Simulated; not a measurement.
# (ZnO)1(SiC)3 [0001] superlattice, started as wurtzite: phonon inputs changed

Aim: a phonon run on (ZnO)1(SiC)3 [0001] superlattice, started as wurtzite at the usual settings, then tests of other inputs against it.

Main program and level: unnamed code; DFT PBEsol, scalar-relativistic, plane waves, PAW.

This is a report of a sequence of runs, with most program output left out.

The structure was built from a prototype and need not be the compound's stable phase.

## 1. The starting structure

The structure is trigonal, space group P3m1 (No. 156). The conventional cell has a = 3.136 Å, b = 3.136 Å, c = 10.559 Å, α = 90.00°, β = 90.00°, γ = 120.00°. C has 4 Si at 1.85 to 1.93 Å nearest. Nearest to C lie 4 Si at 1.86 to 1.93 Å. C has 1 Si at 1.85 Å and 3 Zn at 1.92 Å nearest. Nearest to O lie 3 Si at 1.88 Å. Nearest to Si lie 1 C at 1.85 Å and 3 O at 1.88 Å. Si has 4 C at 1.86 to 1.93 Å nearest. Farther neighbours and most contacts between anions are not listed.

Structure file:

```cif
data_structure
_symmetry_space_group_name_H-M 'P 1'
_symmetry_Int_Tables_number 1
_cell_length_a 3.1361
_cell_length_b 3.1361
_cell_length_c 10.5586
_cell_angle_alpha 90.000
_cell_angle_beta 90.000
_cell_angle_gamma 120.000
_cell_volume 89.93
loop_
_atom_site_label
_atom_site_type_symbol
_atom_site_fract_x
_atom_site_fract_y
_atom_site_fract_z
_atom_site_occupancy
C1 C 0.66667 0.33333 0.44073 1
C2 C 0.33333 0.66667 0.68045 1
C3 C 0.66667 0.33333 0.91898 1
O4 O 0.33333 0.66667 0.21801 1
Si5 Si 0.66667 0.33333 0.26548 1
Si6 Si 0.33333 0.66667 0.50403 1
Si7 Si 0.66667 0.33333 0.74373 1
Zn8 Zn 0.33333 0.66667 0.97859 1
```

## 2. Modes at Γ

The cell comes from relaxations at this level that are not shown. The zone centre is the only wavevector solved here; it holds the modes that light can see, as far as symmetry allows. No field response is asked, since the mesh shows no gap.

Input file input.yaml:

```yaml
crystal:
  lattice:
    - [3.1360746989, 0.0, 0.0]
    - [-1.5680373494, 2.7159203574, 0.0]
    - [0.0, 0.0, 10.5585805582]
  atoms:
    - { symbol: C, position: [0.6666666667, 0.3333333333, 0.4407251487] }
    - { symbol: C, position: [0.3333333333, 0.6666666667, 0.6804485847] }
    - { symbol: C, position: [0.6666666667, 0.3333333333, 0.9189847723] }
    - { symbol: O, position: [0.3333333333, 0.6666666667, 0.2180123205] }
    - { symbol: Si, position: [0.6666666667, 0.3333333333, 0.2654798] }
    - { symbol: Si, position: [0.3333333333, 0.6666666667, 0.5040276791] }
    - { symbol: Si, position: [0.6666666667, 0.3333333333, 0.7437278325] }
    - { symbol: Zn, position: [0.3333333333, 0.6666666667, -0.0214061376] }
kpoints:
  mp_grid: { grid: [15, 15, 4] }
hamiltonian:
  xc: pbesol
scf:
  occupations: { method: methfessel_paxton, width: 0.2 }
output:
  eigenvalues: true
phonons:
  method: dfpt
```

Started as:

```console
$ dft run input.yaml --threads 8 --pin off --max-ram 14336MiB --backend cpu --events-out ev --progress --plain --runs-dir out
```

It took 2.2 min on 8 threads of Arm Neoverse V2, shared host; peak memory 2.6 GiB; 16 min of CPU time.

This step gave:

```yaml
volume_per_atom: 11.24 Å³
gap_on_the_k_mesh: 0 eV
sum_rule_residual_before_enforcement: 8.35e-5 eV/Å²
point_group: 3m
highest_optical_mode_at_the_zone_centre_no_lo_to_term: 867.5 cm⁻¹
lowest_optical_zone_centre_mode: 80.29 cm⁻¹
```

Patterns of degenerate modes are one choice out of their space. Modes at Γ, with each element's share of the kinetic energy:

```
mode  frequency (cm⁻¹)  symmetry  C %  O %  Si %  Zn %
   1               0.0  acoustic   18    8    42    32
   2               0.0  acoustic   18    8    42    32
   3               0.0  acoustic   18    8    42    32
   4              80.3         E   11   12    31    45
   5              80.3         E   11   12    31    45
   6             150.1        A1    6   11    22    61
   7             163.8         E   17   11    64     8
   8             163.8         E   17   11    64     8
   9             227.1         E   22    4    73     1
  10             227.1         E   22    4    73     1
  11             298.4        A1   16   27    51     6
  12             327.4         E    0   65    35     0
  13             327.4         E    0   65    35     0
  14             422.6        A1   16   42    41     0
  15             540.7        A1   11   11    78     0
  16             621.0         E   87    0     0    13
  17             621.0         E   87    0     0    13
  18             672.9         E   73    0    27     0
  19             672.9         E   73    0    27     0
  20             694.4         E   71    0    29     0
  21             694.4         E   71    0    29     0
  22             766.0        A1   76    1    24     0
  23             829.7        A1   75    0    25     0
  24             867.5        A1   82    0    18     0
```

Displacements in mode 4 (80.3 cm⁻¹), the largest set to 1:
```
C1  -0.05 -0.67  0.00
C2  -0.01 -0.10  0.00
C3   0.06  0.85  0.00
O4  -0.07 -0.96  0.00
Si5 -0.07 -1.00  0.00
Si6 -0.04 -0.60  0.00
Si7  0.00 -0.02  0.00
Zn8  0.06  0.92  0.00
```

Displacements in mode 21 (694.4 cm⁻¹), the largest set to 1:
```
C1   0.00  0.80  0.00
C2   0.01  1.00  0.00
C3   0.00  0.07  0.00
O4   0.00 -0.02  0.00
Si5  0.00 -0.02  0.00
Si6  0.00 -0.37  0.00
Si7  0.00 -0.38  0.00
Zn8  0.00 -0.01  0.00
```

Before it was imposed, the acoustic sum rule was missed by 8.4e-5 eV/Å². Small misses are needed for a sound result but don't prove that mesh and cutoff are converged. The lowest optical mode is real, 80.3 cm⁻¹.

## 3. Test: a larger cell

The change under test: a larger cell. A larger cell should soften most modes. Against the base run the input also has a 2×2×1 q mesh, a 16×16×4 k mesh and a cap on SCF iterations.

Changes to input.yaml since step 2:

```diff
@@ -2,5 +2,5 @@
   lattice:
-    - [3.1360746989, 0.0, 0.0]
-    - [-1.5680373494, 2.7159203574, 0.0]
-    - [0.0, 0.0, 10.5585805582]
+    - [3.3242391808, 0.0, 0.0]
+    - [-1.6621195904, 2.8788755788, 0.0]
+    - [0.0, 0.0, 11.1920953916]
   atoms:
@@ -15,3 +15,3 @@
 kpoints:
-  mp_grid: { grid: [15, 15, 4] }
+  mp_grid: { grid: [16, 16, 4] }
 hamiltonian:
@@ -20,2 +20,3 @@
   occupations: { method: methfessel_paxton, width: 0.2 }
+  max_iter: 90
 output:
@@ -24 +25,9 @@
   method: dfpt
+  qmesh: [2, 2, 1]
+  temperatures: { t_max: 1000, t_step: 50 }
+  qpath:
+    path:
+      - [[0.0, 0.0, 0.0], [0.5, 0.0, 0.0], [0.33333333, 0.33333333, 0.0], [0.0, 0.0, 0.0], [0.0, 0.0, 0.5], [0.5, 0.0, 0.5], [0.33333333, 0.33333333, 0.5], [0.0, 0.0, 0.5]]
+      - [[0.5, 0.0, 0.5], [0.5, 0.0, 0.0]]
+      - [[0.33333333, 0.33333333, 0.5], [0.33333333, 0.33333333, 0.0]]
+    npoints: 10
```

Wall time 4 min (8 threads); peak memory 2.3 GiB.

The run was cut off at the time limit after its SCF cycle had converged; no result of it is taken.

The program's message: “Warning: RAYON_”

The fault put into the input: a cell 6 % too long on each side.

## 4. Test: symmetry off

The change under test: symmetry off. The result should not change, only the cost.

Input file input.yaml:

```yaml
crystal:
  lattice:
    - [3.1360746989, 0.0, 0.0]
    - [-1.5680373494, 2.7159203574, 0.0]
    - [0.0, 0.0, 10.5585805582]
  atoms:
    - { symbol: C, position: [0.6666666667, 0.3333333333, 0.4407251487] }
    - { symbol: C, position: [0.3333333333, 0.6666666667, 0.6804485847] }
    - { symbol: C, position: [0.6666666667, 0.3333333333, 0.9189847723] }
    - { symbol: O, position: [0.3333333333, 0.6666666667, 0.2180123205] }
    - { symbol: Si, position: [0.6666666667, 0.3333333333, 0.2654798] }
    - { symbol: Si, position: [0.3333333333, 0.6666666667, 0.5040276791] }
    - { symbol: Si, position: [0.6666666667, 0.3333333333, 0.7437278325] }
    - { symbol: Zn, position: [0.3333333333, 0.6666666667, -0.0214061376] }
  symmetry: { detect: false }
kpoints:
  mp_grid: { grid: [15, 15, 4] }
hamiltonian:
  xc: pbesol
scf:
  occupations: { method: methfessel_paxton, width: 0.2 }
output:
  eigenvalues: true
phonons:
  method: dfpt
```

Elapsed: 4.9 min, on 8 threads; peak memory 4.3 GiB.

The run was cut off at the time limit after its SCF cycle had converged; no result of it is taken.

The program's message: “Warning: RAYON_”

## 5. What came out

```yaml
highest_optical_mode_at_the_zone_centre_no_lo_to_term_base: 867 cm⁻¹
lowest_optical_zone_centre_mode_base: 80.3 cm⁻¹
```

**Reading.** With a larger cell the run was stopped at its time limit after 240 s, which says nothing on the setting. With symmetry off the run was stopped at its time limit after 294 s, which says nothing on the setting. With no gap, or one that is small against the smearing, the frequencies hang on the k mesh and the smearing, most of all near Kohn anomalies. The starting cell was built on a prototype and not taken from a measurement, so the phase need not exist. These are harmonic frequencies at zero temperature: anharmonic shifts, linewidths and thermal expansion are left out.

[Logs are printed without paths, hosts, clocks, repeated set-up lines and the standing remarks that a program may print on its own settings, such as how far it seeks lower states.]

[Hosts, paths, dates, database ids (printed as entryN), source tags and the programs' standing remarks are cut or masked in the printed files.]
